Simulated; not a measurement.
# Graphene on MoSe2: bands of a van der Waals stack

Wanted: the spectral function of graphene on MoSe2 in each sheet's zone.

Program: an electronic-structure code. Level of theory: DFT, PBEsol, plane-wave PAW, default files, scalar-relativistic. Results are calculated unless marked as measured.

## 1. The starting structure

The cell holds 26 atoms: 14 C, 8 Se and 4 Mo. Cell: a = 6.541 Å, b = 6.541 Å, c = 20.576 Å, α = 90.0°, β = 90.0°, γ = 120.0°. It derives from C and MoSe2. How the cell was made: stack; lower: MoSe2; upper: graphene; cells lower: 4; cells upper: 7; strain percent: 0.66. Regions: upper, 14 atoms (14 C); lower, 12 atoms (8 Se and 4 Mo). Vacuum lies along c.

## 2. Effective bands

The supercell folds the bands of 7 small cells together. Projecting each state on the small cell's wave vectors undoes that and gives the initial-state part of what angle-resolved photoemission maps, without matrix elements.

input.yaml

```yaml
crystal:
  lattice:
    - [6.540984503, 0.0, 0.0]
    - [-3.2704922515, 5.6646587453, 0.0]
    - [0.0, 0.0, 20.5755360056]
  atoms:
    - { symbol: C, position: [0.1905010481, 0.2381581292, 0.6608220632] }
    - { symbol: C, position: [0.3333333333, 0.6666666667, 0.6612795773] }
    - { symbol: C, position: [0.4762019585, 0.0952656407, 0.6611330595] }
    - { symbol: C, position: [0.6190636822, 0.5237980415, 0.6611330595] }
    - { symbol: C, position: [0.7618418708, 0.9523429189, 0.6608220632] }
    - { symbol: C, position: [0.9047343593, 0.3809363178, 0.6611330595] }
    - { symbol: C, position: [0.0476570811, 0.8094989519, 0.6608220632] }
    - { symbol: C, position: [0.2381617504, 0.0476902468, 0.6608150984] }
    - { symbol: C, position: [0.3809178315, 0.4762027571, 0.6612023775] }
    - { symbol: C, position: [0.5237972429, 0.9047150744, 0.6612023775] }
    - { symbol: C, position: [0.6666666667, 0.3333333333, 0.6610956777] }
    - { symbol: C, position: [0.8095284964, 0.7618382496, 0.6608150984] }
    - { symbol: C, position: [0.9523097532, 0.1904715036, 0.6608150984] }
    - { symbol: C, position: [0.0952849256, 0.6190821685, 0.6612023775] }
    - { symbol: Se, position: [0.0, 0.0, 0.497761321] }
    - { symbol: Se, position: [-0.0001934953, 0.4999450504, 0.4975892236] }
    - { symbol: Se, position: [0.5001385457, 0.0001934953, 0.4975892236] }
    - { symbol: Se, position: [0.5000549496, 0.4998614543, 0.4975892236] }
    - { symbol: Mo, position: [0.1666202076, 0.3332180234, 0.4171570395] }
    - { symbol: Mo, position: [0.1665978159, 0.8333797924, 0.4171570395] }
    - { symbol: Mo, position: [0.6666666667, 0.3333333333, 0.4170670842] }
    - { symbol: Mo, position: [0.6667819766, 0.8334021841, 0.4171570395] }
    - { symbol: Se, position: [0.0, 0.0, 0.3365527583] }
    - { symbol: Se, position: [9.27849e-05, 0.5000516709, 0.3365441689] }
    - { symbol: Se, position: [0.499958886, -9.27849e-05, 0.3365441689] }
    - { symbol: Se, position: [0.4999483291, 0.500041114, 0.3365441689] }
kpoints:
  mp_grid: { grid: [6, 6, 1] }
scf:
  occupations: { method: fermi_dirac, width: 0.05 }
  n_extra_bands: 20
hamiltonian:
  xc: pbesol
  pseudopotentials: { kind: paw }
output:
  forces: true
  write_potential: true
  volumetric_format: []
  efg: { contact_densities: true }
  dos:
    projected:
      site_lists:
        upper: [0, 1, 2, 3, 4, 5, 6, 7, 8, 9, 10, 11, 12, 13]
        lower: [14, 15, 16, 17, 18, 19, 20, 21, 22, 23, 24, 25]
    de: 0.05
    e_range: [-30, 12]
    method: { smearing: { sigma: 0.15, scheme: gaussian } }
  eigenstates:
    kpoints:
      - [0.33333333, 0.33333333, 0.0]
      - [0.25, 0.3125, 0.0]
      - [0.16666667, 0.29166667, 0.0]
      - [0.08333333, 0.27083333, 0.0]
      - [0.0, 0.25, 0.0]
      - [-0.08333333, 0.22916667, 0.0]
      # [... 30 more points ...]
      - [0.375, 0.125, 0.0]
      - [0.35416667, 0.22916667, 0.0]
    e_range: [-6.0, 4.0]
    unfold:
      supercell_matrix: [[3, 1, 0], [-1, 2, 0], [0, 0, 1]]
      layers: { axis: 3, edges: [0.006334, 0.579478, 0.991488] }
efield:
  axis: 3
  dipole_correction: true
```

On the command line:

```bash
$ dft run input.yaml --threads 8 --pin off --max-ram 20480MiB --backend cpu --events-out ev --progress --plain --runs-dir out
```

Numbers of over 12 decimals in the logs are rounded to 6 here.

Log:

```text
scf.n_extra_bands = 20 over 120 filled bands (N_el = 240.0): the run solves 140 bands
Mo: output.efg is read without spin–orbit coupling, which moves field gradients at and beside such atoms by some per cent and up to a factor of two; PAW files take it under magnetization.noncollinear and magnetization.spin_orbit
Engine: dft, aarch64-unknown-linux-gnu
Pseudopotentials: kind: paw
Pseudopotential: C, paw, valence charge 4, recommended cutoff 420 eV (normal), C.paw
Pseudopotential: Se, paw, valence charge 16, recommended cutoff 420 eV (normal), Se.paw
Pseudopotential: Mo, paw, valence charge 14, recommended cutoff 420 eV (normal), Mo.paw
Functional definition: PBEsol
  exchange = pbesol_x
  correlation = pbesol_c
Crystal: 26 atoms, lattice volume = 762.374 Å³
Basis set: ecut = 420 eV, 14805 PW (Γ), exchange–correlation on 90×90×288 points (8 copies of the dense FFT grid, shifted against one another)
Bands: 140, of which v1, the nominal top of the filled ones, is band 120 counted from 1 (119 counted from 0)
Symmetry: 3 space group operations
Space group: P3 (ITA 143), of the structure as read, at distance tolerance 9.1e-5 Å
k-points: 8 of 36 (time reversal used)
Non-local potential: C, projectors of the file, l = 0: 2, l = 1: 2, l = 2: 1
Non-local potential: Se, projectors of the file, l = 0: 2, l = 1: 2, l = 2: 3, l = 3: 1
Non-local potential: Mo, projectors of the file, l = 0: 3, l = 1: 2, l = 2: 2, l = 3: 1
PAW form: soft (Blöchl's): semilocal exchange-correlation on the pseudo side does not see the compensation charge
PAW frozen core: C, regenerated for the run's functional, and the local potential with it (the file was generated under x = pbe(κ = 0.804, μ = 0.219515), c = pbe(β = 0.066725))
PAW frozen core: Se, regenerated for the run's functional, and the local potential with it (the file was generated under x = pbe(κ = 0.804, μ = 0.219515), c = pbe(β = 0.066725))
PAW frozen core: Mo, regenerated for the run's functional, and the local potential with it (the file was generated under x = pbe(κ = 0.804, μ = 0.219515), c = pbe(β = 0.066725))
PAW one-centre angular grid: C, 110 points (default); XC on 64 Gauss nodes
PAW one-centre angular grid: Se, 590 points (default); XC on 64 Gauss nodes
PAW one-centre angular grid: Mo, 590 points (default); XC on 64 Gauss nodes
Initial density: superposition of atomic densities (neutral atoms: chi_scale 0, normalization atom), corrected by the library's trained network
Initial wavefunctions: pseudopotential atomic-orbital guess
Functional: x = pbesol(κ = 0.804, μ = 0.123457), c = pbesol(β = 0.046)
SCF iter   1: F=—  HF=-66445.535147 eV  |F-HF|=—  |Δ(HF+E_count)|=         —  Δρ=3.97e-3  dr2=1.31e-1  ethr=1.77e-3  p=0.115 e·Å  D=2.72e-2 V/Å  ΔV_dip=-0.56 eV  dr2_dipole=1.34e-3  V_vac-E_F(+/−)=4.27/4.84 eV  ⟨swp⟩=7.4  Hψ=4381  notcnv=0  defer=2
efield: sawtooth ramp at fractional position 0.9489 (placed from the atoms, in the widest stretch of the axis that holds none; the zero of the levels goes with the place), width 0.1000; the density the first Hamiltonian is built on has a dipole p = 0.115 e·Å; the dipole correction subtracts the counter field D = 2.72e-2 V/Å, which shifts the + side's vacuum level by -0.56 eV against the − side's; the planar-averaged density in the ramp window peaks in size at 1.6e-4 e/Å³
preconditioner: auto → LDOS  [metal: Δε(μ)=0.001 eV  Ē_g=9.475 eV  σ=0.050 eV  W_gap=0.00  n_scr=152 (ndim 8)  ℏωp=15.2 eV  f_vac=0.517  D(μ)=1.11/eV (n_scr^D=2)  β→1.0]
SCF iter   2: F=—  HF=-66445.793466 eV  |F-HF|=—  |Δ(HF+E_count)|=   2.58e-1  Δρ=6.66e-3  dr2=2.21e0  ethr=5.46e-5  p=0.126 e·Å  D=2.98e-2 V/Å  ΔV_dip=-0.61 eV  dr2_dipole=2.83e-1  V_vac-E_F(+/−)=4.57/5.18 eV  ⟨swp⟩=3.1  Hψ=2625  notcnv=0  defer=83
SCF iter   3: F=—  HF=-66445.851551 eV  |F-HF|=—  |Δ(HF+E_count)|=   5.81e-2  Δρ=5.78e-3  dr2=2.65e0  ethr=5.46e-5  p=-0.189 e·Å  D=-4.48e-2 V/Å  ΔV_dip=0.92 eV  dr2_dipole=8.18e-1  V_vac-E_F(+/−)=4.49/3.57 eV  ⟨swp⟩=4.6  Hψ=3506  notcnv=0  defer=67
SCF iter   4: F=—  HF=-66445.743821 eV  |F-HF|=—  |Δ(HF+E_count)|=   1.08e-1  Δρ=4.82e-3  dr2=1.68e0  ethr=5.46e-5  p=-0.142 e·Å  D=-3.38e-2 V/Å  ΔV_dip=0.70 eV  dr2_dipole=5.03e-1  V_vac-E_F(+/−)=4.48/3.78 eV  ⟨swp⟩=2.2  Hψ=1408  notcnv=0  defer=57
SCF iter   5: F=—  HF=-66445.566977 eV  |F-HF|=—  |Δ(HF+E_count)|=   1.77e-1  Δρ=1.50e-3  dr2=1.64e-1  ethr=5.46e-5  p=-0.020 e·Å  D=-4.83e-3 V/Å  ΔV_dip=0.10 eV  dr2_dipole=5.89e-2  V_vac-E_F(+/−)=4.44/4.34 eV  ⟨swp⟩=3.1  Hψ=1518  notcnv=0  defer=57
SCF iter   6: F=—  HF=-66445.546412 eV  |F-HF|=—  |Δ(HF+E_count)|=   2.06e-2  Δρ=1.82e-4  dr2=1.43e-3  ethr=5.46e-5  p=0.046 e·Å  D=1.09e-2 V/Å  ΔV_dip=-0.22 eV  dr2_dipole=5.44e-4  V_vac-E_F(+/−)=4.39/4.62 eV  ⟨swp⟩=2.6  Hψ=1512  notcnv=0  defer=48
SCF iter   7: F=—  HF=-66445.546211 eV  |F-HF|=—  |Δ(HF+E_count)|=   2.01e-4  Δρ=2.36e-4  dr2=1.25e-3  ethr=5.97e-7  p=0.054 e·Å  D=1.28e-2 V/Å  ΔV_dip=-0.26 eV  dr2_dipole=2.62e-6  V_vac-E_F(+/−)=4.39/4.65 eV  ⟨swp⟩=3.0  Hψ=1641  notcnv=0  defer=48
SCF iter   8: F=—  HF=-66445.546095 eV  |F-HF|=—  |Δ(HF+E_count)|=   1.16e-4  Δρ=5.39e-5  dr2=2.42e-5  ethr=5.22e-7  p=0.054 e·Å  D=1.29e-2 V/Å  ΔV_dip=-0.27 eV  dr2_dipole=8.34e-7  V_vac-E_F(+/−)=4.39/4.65 eV  ⟨swp⟩=2.0  Hψ=1305  notcnv=0  defer=48
SCF iter   9: F=—  HF=-66445.546106 eV  |F-HF|=—  |Δ(HF+E_count)|=   1.16e-5  Δρ=1.60e-5  dr2=1.71e-6  ethr=1.01e-8  p=0.055 e·Å  D=1.31e-2 V/Å  ΔV_dip=-0.27 eV  dr2_dipole=2.14e-8  V_vac-E_F(+/−)=4.39/4.66 eV  ⟨swp⟩=2.2  Hψ=1587  notcnv=0  defer=48
SCF iter  10: F=—  HF=-66445.546106 eV  |F-HF|=—  |Δ(HF+E_count)|=   3.04e-7  Δρ=6.30e-6  dr2=2.27e-7  ethr=7.11e-10  p=0.055 e·Å  D=1.31e-2 V/Å  ΔV_dip=-0.27 eV  dr2_dipole=9.20e-9  V_vac-E_F(+/−)=4.39/4.66 eV  ⟨swp⟩=2.1  Hψ=1704  notcnv=0  defer=48
SCF iter  11: F=-66445.546107 eV  HF=-66445.546107 eV  |F-HF|=7.57e-8  |Δ(HF+E_count)|=   1.91e-7  Δρ=2.34e-6  dr2=3.23e-8  ethr=4.17e-11  p=0.055 e·Å  D=1.31e-2 V/Å  ΔV_dip=-0.27 eV  dr2_dipole=3.05e-9  V_vac-E_F(+/−)=4.39/4.66 eV  ⟨swp⟩=17.9  Hψ=8884  notcnv=0
SCF 1 converged in 11 iterations: F = -66445.546107 eV  dr2 = 3.23e-8
  greatest PAW one-centre occupation: 1.000 electrons in one spin orbital (limit 2), on the Se atom at site 17 (counted from 0), in its partial waves of l = 2
NSCF: frozen V_eff on 38 k-points
efield: sawtooth ramp at fractional position 0.9489 (kept from the solve that this one continues, or follows in the run), width 0.1000; the density the first Hamiltonian is built on has a dipole p = 0.055 e·Å; the dipole correction subtracts the counter field D = 1.31e-2 V/Å, which shifts the + side's vacuum level by -0.27 eV against the − side's; the planar-averaged density in the ramp window peaks in size at 2.1e-5 e/Å³
WARN: The output density's exchange-correlation potential varies sharply where the density is thin. Do not read a vacuum level from v_tot or v_xc, or from such a field of the output density. On a cell that repeats whose density bears no net charge and no dipole along the vacuum's axis use v_es (v_loc + v_h of the components); under efield.dipole_correction with no amplitude use v_es + v_field, which holds any externa [...]
SCF converged after 11 iterations
Free energy (F): -66445.546107 eV
Harris-Foulkes:  -66445.546107 eV  (|F-HF|=7.57e-8)
Internal energy: -66445.538405 eV  (E = F + TS)
E sigma→0 (E₀):  -66445.542256 eV
Entropy (-TS):   -0.007702 eV (-0.296 meV/atom)
Fermi energy:    2.782952 eV
Dipole field:    D = 0.013129 V/Å  (p = 0.055314 e·Å, saw-weighted, corrected)
Work function:   Φ+ = 4.3857 eV   Φ− = 4.6559 eV
Levels:          The Fermi level and band energies are counted from a zero that moves with the ramp; work functions are not
--- Per-component energies (eV) ---
  E_band       = -5443.522494
  E_kinetic    = 3987.081442
  E_local      = -192932.917988  (includes V_loc(G=0)·N_el)
  E_nonlocal   = -3777.489711
  E_hartree    = 94372.724224
  E_xc         = -2225.790436
  E_vxc        = -2530.887675  (∫ρ·V_xc dr)
  E_paw        = -28855.201193  (= ΣΔE_a)
  E_vpaw       = 1063.630791  (= ΣTr[D̂ρ^β])
  E_aug_tail   = -0.004529  (compensation charges beyond the density's cutoff)
  E_efield     = 0.000363  (sawtooth field / dipole correction)
  E_vefield    = 1.614696  (∫n·V_field dr)
  E_ewald      = 62976.859214
  E_core_change = 9.200208  (= ΣΔE_core)
  E_smearing   = -0.007702  (= −TS)
  E_closure    = -0.000000  (closes the sum)
  Σ components = -66445.546107   (vs F -66445.546107, Δ=0.00e0)
--- Forces (eV/Å), atoms counted from 1 ---
  atom   1  C      0.00167769     0.00136160     0.03501652
  atom   2  C      0.00000000    -0.00000000     0.03832813
  atom   3  C     -0.00197146    -0.00160626     0.02946743
  atom   4  C     -0.00040533     0.00251047     0.02946743
  atom   5  C     -0.00201803     0.00077212     0.03501652
  atom   6  C      0.00237680    -0.00090421     0.02946743
  atom   7  C      0.00034034    -0.00213372     0.03501652
  atom   8  C      0.00352057    -0.00028309     0.03196316
  atom   9  C     -0.00077235     0.00097751     0.03245019
  atom  10  C     -0.00046037    -0.00115763     0.03245019
  atom  11  C      0.00000000     0.00000000     0.03619960
  atom  12  C     -0.00200545    -0.00290736     0.03196316
  atom  13  C     -0.00151513     0.00319045     0.03196316
  atom  14  C      0.00123272     0.00018012     0.03245019
  atom  15  Se     0.00000000     0.00000000     0.00225221
  atom  16  Se    -0.00080024    -0.00066720     0.00710675
  atom  17  Se    -0.00017770     0.00102663     0.00710675
  atom  18  Se     0.00097793    -0.00035942     0.00710675
  atom  19  Mo    -0.00537812     0.00062565    -0.05170025
  atom  20  Mo     0.00323089     0.00434477    -0.05170025
  atom  21  Mo     0.00000000     0.00000000    -0.05059586
  atom  22  Mo     0.00214723    -0.00497042    -0.05170025
  atom  23  Se    -0.00000000     0.00000000    -0.06771076
  atom  24  Se     0.00038347    -0.00032474    -0.07052097
  atom  25  Se    -0.00047296    -0.00016972    -0.07052097
  atom  26  Se     0.00008950     0.00049446    -0.07052097
  max |Σ_I F_I| component: 1.78e-4 eV/Å
--- PAW observables at the nuclei: V_zz in 10²¹ V/m², potentials from the cell's mean, atoms counted from 1 ---
  atom   1  C  V_zz =    +2.359663   η = 0.0053   by run symmetry: allowed
            electrostatic potential = -408.546242 V   contact ρ = 859.893131 e/Å³
  atom   2  C  V_zz =    +2.325335   η = 0.0000   by run symmetry: allowed
            electrostatic potential = -408.561665 V   contact ρ = 859.882260 e/Å³
  atom   3  C  V_zz =    +2.359346   η = 0.0016   by run symmetry: allowed
            electrostatic potential = -408.551483 V   contact ρ = 859.898946 e/Å³
  atom   4  C  V_zz =    +2.359346   η = 0.0016   by run symmetry: allowed
            electrostatic potential = -408.551483 V   contact ρ = 859.898946 e/Å³
  atom   5  C  V_zz =    +2.359663   η = 0.0053   by run symmetry: allowed
            electrostatic potential = -408.546242 V   contact ρ = 859.893131 e/Å³
  atom   6  C  V_zz =    +2.359346   η = 0.0016   by run symmetry: allowed
            electrostatic potential = -408.551483 V   contact ρ = 859.898946 e/Å³
  atom   7  C  V_zz =    +2.359663   η = 0.0053   by run symmetry: allowed
            electrostatic potential = -408.546242 V   contact ρ = 859.893131 e/Å³
  atom   8  C  V_zz =    +2.358999   η = 0.0044   by run symmetry: allowed
            electrostatic potential = -408.545691 V   contact ρ = 859.893620 e/Å³
  atom   9  C  V_zz =    +2.351930   η = 0.0028   by run symmetry: allowed
            electrostatic potential = -408.554856 V   contact ρ = 859.896674 e/Å³
  atom  10  C  V_zz =    +2.351930   η = 0.0028   by run symmetry: allowed
            electrostatic potential = -408.554856 V   contact ρ = 859.896674 e/Å³
  atom  11  C  V_zz =    +2.341439   η = 0.0000   by run symmetry: allowed
            electrostatic potential = -408.554178 V   contact ρ = 859.886087 e/Å³
  atom  12  C  V_zz =    +2.358999   η = 0.0044   by run symmetry: allowed
            electrostatic potential = -408.545691 V   contact ρ = 859.893620 e/Å³
  atom  13  C  V_zz =    +2.358999   η = 0.0044   by run symmetry: allowed
            electrostatic potential = -408.545691 V   contact ρ = 859.893620 e/Å³
  atom  14  C  V_zz =    +2.351930   η = 0.0028   by run symmetry: allowed
            electrostatic potential = -408.554856 V   contact ρ = 859.896674 e/Å³
  atom  15  Se V_zz =   -10.923695   η = 0.0000   by run symmetry: allowed
            electrostatic potential = -4703.421006 V   contact ρ = 262403.391815 e/Å³
  atom  16  Se V_zz =   -11.012746   η = 0.0028   by run symmetry: allowed
            electrostatic potential = -4703.423335 V   contact ρ = 262403.553551 e/Å³
  atom  17  Se V_zz =   -11.012746   η = 0.0028   by run symmetry: allowed
            electrostatic potential = -4703.423335 V   contact ρ = 262403.553551 e/Å³
  atom  18  Se V_zz =   -11.012746   η = 0.0028   by run symmetry: allowed
            electrostatic potential = -4703.423335 V   contact ρ = 262403.553549 e/Å³
  atom  19  Mo V_zz =    -6.716477   η = 0.0087   by run symmetry: allowed
            electrostatic potential = -6342.111686 V   contact ρ = 594299.988434 e/Å³
  atom  20  Mo V_zz =    -6.716477   η = 0.0087   by run symmetry: allowed
            electrostatic potential = -6342.111686 V   contact ρ = 594299.988433 e/Å³
  atom  21  Mo V_zz =    -6.706743   η = 0.0000   by run symmetry: allowed
            electrostatic potential = -6342.114969 V   contact ρ = 594300.005861 e/Å³
  atom  22  Mo V_zz =    -6.716477   η = 0.0087   by run symmetry: allowed
            electrostatic potential = -6342.111686 V   contact ρ = 594299.988433 e/Å³
  atom  23  Se V_zz =   -11.241924   η = 0.0000   by run symmetry: allowed
            electrostatic potential = -4703.420056 V   contact ρ = 262403.103398 e/Å³
  atom  24  Se V_zz =   -11.243289   η = 0.0058   by run symmetry: allowed
            electrostatic potential = -4703.422657 V   contact ρ = 262403.091879 e/Å³
  atom  25  Se V_zz =   -11.243289   η = 0.0058   by run symmetry: allowed
            electrostatic potential = -4703.422657 V   contact ρ = 262403.091878 e/Å³
  atom  26  Se V_zz =   -11.243289   η = 0.0058   by run symmetry: allowed
            electrostatic potential = -4703.422657 V   contact ρ = 262403.091878 e/Å³
--- Band table (eV; the first three rows and the last of 8) ---
  k-point 0: bands = [... 116 lower, 1.4600, 1.4627, 1.4627, 1.7714, 4.0818, 4.0818, 4.0834, 4.4953, ... 16 higher]
  k-point 1: bands = [... 116 lower, 1.3668, 1.6705, 1.6726, 1.7437, 4.0856, 4.0971, 4.0993, 4.3368, ... 16 higher]
  k-point 2: bands = [... 116 lower, 1.1887, 1.5829, 1.6715, 1.6764, 4.0456, 4.0489, 4.0648, 4.1716, ... 16 higher]
  k-point 7: bands = [... 116 lower, 1.3266, 1.3285, 2.0730, 2.7827, 2.7832, 3.6379, 3.7287, 3.7329, ... 16 higher]
```

It took 2.3 min on 8 threads of Arm Neoverse V1, shared host; peak memory 6.1 GiB.

The column dr2 measures how far the density is from self-consistency, as an energy; F and HF (Harris–Foulkes) agree once it is small.

Numbers from this step:

```
free energy                                    : -66445.5461 eV
energy at zero smearing                        : -66445.5423 eV
smearing term TS                               : 0.007702 eV
Fermi energy                                   : 2.783 eV
symmetry operations                            : 3
zero of energy                                 : Fermi level
share of occupied states in no projected shell : 0.0076 of the occupied states in the window
DOS at the Fermi level                         : 0.7698 states/eV/cell
work function, upper face                      : 4.386 eV
work function, lower face                      : 4.655 eV
```

A(k,E), total over k along the path and E. Zero: Fermi level.

Ten even steps from '0' (0.0 eV⁻¹) to '9' (4.1 eV⁻¹), each cell a mean:
```
222331111111221111123311111112
000211000001110000001211111110
000323200010001000001210000000
014111122200001211222342233210
333432234332122234222146653333
144222222334544321233223346510
320000001000000022100000010243
120000000000000000000000000021
700000000000000000000000000007
110000000000000000000000000021
120000111011111000000000000120
143222111232223321111111111421
423310012221011222121010125234
034112222100000011211235553331
433333310002430000112454433314
000411000016982000011231110120
123451100166138401113421112211
332111111440002521223434442223
421012012320001152123023211245
221123233500000326222110134322
011001223000000002430000110000
222211345400000262671123222222
```
Columns: k along the path (Å⁻¹) from 0 to 4.01; rows upwards: E (eV) from -5.7 to 3.61.

A(k,E), top over k along the path and E. Zero: Fermi level.

Values in eV⁻¹, 12 rows by 16 columns, each cell a mean:
```
0.0 0.1 0.4 0.0 0.0 0.0 0.1 0.0 0.0 0.0 0.0 0.5 0.0 0.0 0.0 0.0
0.0 0.4 0.1 0.0 0.0 0.0 0.0 0.0 0.0 0.0 0.0 0.5 0.1 0.1 0.0 0.0
0.1 0.5 0.0 0.0 0.0 0.0 0.0 0.0 0.0 0.0 0.0 0.1 1.1 1.1 0.5 0.0
0.6 0.2 0.0 0.0 0.0 0.0 0.0 0.0 0.0 0.0 0.0 0.0 0.0 0.1 0.7 0.4
1.1 0.0 0.0 0.0 0.0 0.0 0.0 0.0 0.0 0.0 0.0 0.0 0.0 0.0 0.0 1.3
0.5 0.0 0.0 0.0 0.0 0.0 0.0 0.0 0.0 0.0 0.0 0.0 0.0 0.0 0.2 0.7
0.2 0.3 0.0 0.0 0.0 0.0 0.0 0.0 0.0 0.0 0.0 0.0 0.0 0.1 0.9 0.1
0.0 0.6 0.1 0.0 0.0 0.0 0.1 0.0 0.0 0.0 0.0 0.2 0.9 1.0 0.1 0.0
0.0 0.3 0.2 0.0 0.0 0.4 2.2 1.5 0.1 0.0 0.0 0.5 0.3 0.1 0.0 0.0
0.0 0.0 0.7 0.0 0.1 1.5 0.3 1.0 1.1 0.0 0.2 0.4 0.0 0.0 0.0 0.0
0.0 0.0 0.3 0.3 0.6 0.5 0.0 0.0 0.9 0.7 0.6 0.1 0.0 0.0 0.0 0.0
0.0 0.0 0.0 0.7 1.1 0.1 0.0 0.0 0.5 0.9 1.1 0.0 0.0 0.0 0.0 0.0
```
Columns: k along the path (Å⁻¹) from 0 to 4.01; rows upwards: E (eV) from -5.7 to 3.61.

(Continued in part 2 of 3.)

[Logs are printed without paths, hosts, clocks, repeated set-up lines and the standing remarks that a program may print on its own settings, such as how far it seeks lower states.]

[Hosts, paths, dates, database ids (printed as entryN), source tags and the programs' standing remarks are cut or masked in the printed files.]

[Maps of the electrostatic potential energy from the program leave out the sawtooth potential of an applied field or a dipole correction, so their vacuum need not be flat; work functions include it.]
